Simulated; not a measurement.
# Gate voltage at the highest density: black arsenene monolayer

A layer charged from one gate needs a voltage that grows with the carrier density; the slope is e over the total capacitance.

Set-up. Plane waves with PAW datasets (the program's set soft_2), PBE-D3(BJ); isolated slab, charged sheet 4.5 Å from the outer atoms behind model barriers, atoms held, Fermi-Dirac smearing of 0.02585 eV. The voltage is that of the gate against the layer's Fermi level, from the uncharged case, which has a gap of 0.43 eV.

| run | added electrons (10¹³ per cm²) | gate voltage (V) |
| --- | --- | --- |
| run 1 | −1.00 | −0.90 |
| run 2 | −2.00 | −1.57 |
| run 3 | −4.00 | −2.89 |
| run 4 | −7.00 | −4.77 |
| run 5 | −11.00 | ? |

Q: Estimate the withheld value from the rows shown.

A least-squares line through the 4 rows shown has slope 0.6445 and intercept −0.2768; no row lies more than 0.04 V off it. The capacitance is 1.602/0.6445 = 2.49 µF/cm², against 1.97 µF/cm² for plates 4.5 Å apart in vacuum; it is the larger, as where the added charge has its centre outside the outer atoms (not examined here). The intercept is mostly the shift of the Fermi level from inside the gap to the band edge. At −11.00 it gives 0.6445 × (−11.00) + (−0.2768) = −7.37 V, beyond the rows fitted. Rounding and scatter of the rows alone allow about ±0.088 V there.

The run itself gives −7.28 V: a miss of +0.09 V, or 1.2 % of the value. The capacitance rises a little towards the highest density.

**Limits.** The gates are model sheets, not atoms, and low densities sample few k-points.

Measured cost of this study's runs, whether or not they are used above (PBE-D3(BJ), As, 4 atoms, cutoff 420 eV), all on 4 threads of Arm Neoverse V1, shared host:

| run | charge | k-mesh | wall time |
| --- | --- | --- | --- |
| cell relaxation | 0 | 8×8×1 | 68 s |
| SCF, bands and DOS | 0 | 30×38×1 | 4.7 min |
| SCF | +0.016684 | 30×38×1 | 4.2 min |
| SCF | +0.033368 | 30×38×1 | 4.3 min |
| SCF | +0.066737 | 30×38×1 | 4.7 min |
| SCF | +0.116789 | 30×38×1 | 5.5 min |
| SCF | +0.183526 | 30×38×1 | 4.8 min |
| SCF, bands and DOS | -0.033368 | 30×38×1 | 5.4 min |
| SCF, bands and DOS | -0.100105 | 30×38×1 | 5.1 min |
| relaxation of atoms | -0.100105 | 12×14×1 | 2.4 min |
| relaxation of atoms | -0.033368 | 12×14×1 | 2.9 min |
